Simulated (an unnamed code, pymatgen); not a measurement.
# Powder patterns of ZrTiAl4 with pymatgen

Wanted: positions, intensities and indices of the lines of ZrTiAl4. A made-up structure: cell and coordinates come from a PBE relaxation of a made-up starting structure.

Library: pymatgen 2026.9.24; kinematic powder neutron diffraction, constant wavelength, bound coherent scattering lengths of natural elements, Lorentz factor 1/(sin² θ cos θ), nuclear scattering alone.

## Run 1: neutrons of λ = 1.5402 Å

Contents of run.py:

```python
from pymatgen.analysis.diffraction.neutron import NDCalculator
from pymatgen.core import Lattice, Structure

s = Structure.from_spacegroup(
    "P6/mmm", Lattice.hexagonal(4.40695, 6.12717),
    ["Zr", "Ti", "Al"],
    [[0, 0, 0.5],
     [0, 0, 0],
     [2/3, 1/3, 0.23698]], tol=1e-3)
print(s.composition.formula, "|", len(s), "sites | density %.3f g/cm^3" % s.density)
calc = NDCalculator(wavelength=1.5402)
pat = calc.get_pattern(s, two_theta_range=(10, 110))
rows = sorted(zip(pat.y, pat.x, pat.d_hkls, pat.hkls), key=lambda r: -r[0])[:25]
print("the strongest lines\n     I   2theta       d  hkl")
for i, tt, d, hkls in rows:
    print("%6.1f %8.3f %7.4f  " % (i, tt, d) + " ".join("(" + " ".join(map(str, h["hkl"])) + ")x%d" % h["multiplicity"] for h in hkls))
```

```console
$ python run.py
```

```text
Zr1 Ti1 Al4 | 6 sites | density 3.980 g/cm^3
the strongest lines
     I   2theta       d  hkl
 100.0   27.504  3.2395  (1 0 -1 1)x12
  59.1   40.913  2.2035  (2 -1 -1 0)x6
  49.7   37.609  2.3891  (1 0 -1 2)x12
  43.6   66.522  1.4041  (3 -1 -2 1)x24
  42.0   14.441  6.1272  (0 0 0 1)x2
  41.9   75.510  1.2577  (2 -1 -1 4)x12
  37.8   61.877  1.4979  (2 -1 -1 3)x12
  34.7   72.325  1.3051  (3 -1 -2 2)x24
  33.9   50.008  1.8219  (2 0 -2 1)x12
  32.5  103.791  0.9787  (3 0 -3 4)x12
  30.9   43.605  2.0735  (2 -1 -1 1)x12
  29.9   95.175  1.0431  (4 -1 -3 1)x24
  25.8  100.659  1.0005  (4 -1 -3 2)x24
  25.8   50.999  1.7888  (2 -1 -1 2)x12
  24.6   56.777  1.6197  (2 0 -2 2)x12
  24.0   90.987  1.0798  (3 0 -3 3)x12
  24.0   82.604  1.1668  (1 0 -1 5)x12
  23.2   74.507  1.2722  (3 0 -3 0)x6
  22.4  105.160  0.9697  (4 -2 -2 3)x12
  21.7   81.626  1.1783  (3 -1 -2 3)x24
  21.2   50.638  1.8008  (1 0 -1 3)x12
  21.1   96.637  1.0311  (2 0 -2 5)x12
  19.3   88.692  1.1017  (4 -2 -2 0)x6
  14.3  109.541  0.9428  (4 0 -4 1)x12
  13.8   67.050  1.3944  (2 0 -2 3)x12
```

It took 1.4 s on 4 threads of AMD EPYC 7B13 (Zen 3), on a shared host, peak memory 0.18 GiB.

25 lines are printed; the strongest is 101 at 27.50° (d = 3.240 Å).

**Reading.** The cell of run 1 is hexagonal, P6/mmm. In the true structure no condition holds for general hkl: the lattice is primitive. The space group sets no further condition on zones or rows. Absences alone leave P3, P-3, P312, P321, P3m1, P31m, P-31m, P-3m1, P6, P-6, P6/m, P622, P6mm, P-6m2, P-62m and P6/mmm; intensities must choose among them. pymatgen writes hexagonal indices with four numbers and prints one member of each family of equal d, which need not be the member that the centring allows; its multiplicities count absent members too.

[Logs are printed without paths, hosts, clocks, repeated set-up lines and the standing remarks that a program may print on its own settings, such as how far it seeks lower states.]

[A formula made up here can match a known compound.]
